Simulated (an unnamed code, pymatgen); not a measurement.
## Powder indexing, worked

The list is the powder pattern of one crystalline phase, taken with neutrons of λ = 2.52 Å. It contains Y and Sc.

Simulated with pymatgen: kinematic powder neutron diffraction, constant wavelength, bound coherent scattering lengths of natural elements, Lorentz factor 1/(sin² θ cos θ), nuclear scattering alone; isotropic B of 0.71 Å² (Y) and 1.03 Å² (Sc). Listed are lines of intensity 1 or more between 10° and 90°.

2θ in degrees (relative intensity): 31.356 (2.2), 44.935 (2.2), 55.816 (100), 65.430 (58), 74.350 (1.8), 82.894 (1.6)

**Task.** Index the lines, give the cell and say what the absences tell of the space group.

Take 1/d² = (2 sin θ/λ)² for each line. The values are whole multiples N of one number, 0.045997 Å⁻², so the metric is cubic with N = h² + k² + l².

| 2θ (°) | 1/d² (Å⁻²) | N | hkl | a = d√N (Å) |
| --- | --- | --- | --- | --- |
| 31.356 | 0.04600 | 1 | 100 | 4.6627 |
| 44.935 | 0.09199 | 2 | 110 | 4.6627 |
| 55.816 | 0.13799 | 3 | 111 | 4.6627 |
| 65.430 | 0.18399 | 4 | 200 | 4.6627 |
| 74.350 | 0.22998 | 5 | 210 | 4.6627 |
| 82.894 | 0.27598 | 6 | 211 | 4.6627 |

Cell: a = 4.6627 Å; volume 101.4 Å³.

In the true structure no condition holds for general hkl: the lattice is primitive. The space group sets no further condition on zones or rows. Absences alone leave P23, Pm-3, P432, P-43m and Pm-3m; intensities must choose among them.

The lines alone don't give the cell's content. In the model, 1 formula unit of YSc3 fills the cell, 25.3 Å³ a site, density 3.67 g/cm³.

The pattern was computed from this structure, YSc3, Pm-3m (no. 221):

```
site  atom    x  y    z
  1a     Y    0  0    0
  3c    Sc  1/2  0  1/2
```

A made-up structure: cell and coordinates come from a PBEsol relaxation of a made-up starting structure.

What the underlying runs cost (YSc3), all on 4 threads of Arm Neoverse V2, shared host:

| program | run | level | atoms | k-mesh | cutoff | wall time |
| --- | --- | --- | --- | --- | --- | --- |
| pymatgen | neutron powder pattern | – | – | – | – | 1.1 s |
| unnamed code | cell relaxation | PBEsol | 4 | 6×6×6 | 420 eV | 3.2 s |

[Logs are printed without paths, hosts, clocks, repeated set-up lines and the standing remarks that a program may print on its own settings, such as how far it seeks lower states.]

[A formula made up here can match a known compound.]
